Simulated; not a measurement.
# In2S2 monolayer: gap against applied field, fitted and tested on a withheld row

System: In2S2 monolayer, 2 S and 2 In in the cell. Cell as run: a = 3.870, b = 3.870, c = 23.185 Å, angles 90.0, 90.0, 120.0°, 4 atoms. From the study “In2S2 monolayer in a perpendicular field”.

Method: plane-wave DFT, PBE-D4, built-in PAW; response to a field along the normal, atoms held. The program's warnings: xc potential rough in thin density. Semilocal functionals give gaps that are too small, and excitons are not included. The field series itself is without spin-orbit coupling.

The smaller of the gaps on the path and on the k-mesh, counted as 0 under 0.03 eV.

The table, with one value held back:

| applied field (V/Å) | gap (eV) |
| --- | --- |
| -0.3 | 1.8720 |
| -0.1 | 1.8737 |
| 0 | 1.8739 |
| 0.1 | ? |
| 0.5 | 1.8684 |

**Question.** Fit the rows given and predict the gap at applied field = 0.1 V/Å.

**Law.** A field shifts band edges to first order where they sit on different layers and to second order through mixing, so the gap is fitted as a parabola in the field. In symbols, E_g = c0 + c1 F + c2 F², with gap in eV.

**Fit.** Least squares on 4 rows gives c0 = 1.8739, c1 = -1.6667e-4 and c2 = -0.021667.

| applied field (V/Å) | computed | fit | computed − fit |
| --- | --- | --- | --- |
| -0.3 | 1.8720 | 1.87200 | 0.00000 |
| -0.1 | 1.8737 | 1.87370 | 0.00000 |
| 0 | 1.8739 | 1.87390 | 0.00000 |
| 0.5 | 1.8684 | 1.86840 | 0.00000 |

The linear term is -1.7e-4 eV per V/Å and the quadratic one -0.0217 eV per (V/Å)².

**Prediction.** At applied field = 0.1 V/Å the law predicts 1.87367 eV. The computed value is 1.8737 eV, within one unit of its last digit of the prediction. The row lies between fitted rows, so this is an interpolation.

Measured cost of this study's runs, whether or not they are used above (PBE-D4, InS, 4 atoms, k-mesh 12×12×1, cutoff 420 eV), all on 2 threads of Intel Xeon 6975P-C (Granite Rapids), shared host:

| run | runs | wall time |
| --- | --- | --- |
| SCF, bands and DOS | 2 | 17 to 19 s each |
| SCF and bands | 3 | 7 to 7.8 s each |

[Hosts, paths, dates, database ids (printed as entryN), source tags and the programs' standing remarks are cut or masked in the printed files.]

[Maps of the electrostatic potential energy from the program leave out the sawtooth potential of an applied field or a dipole correction, so their vacuum need not be flat; planar profiles and work functions include it.]
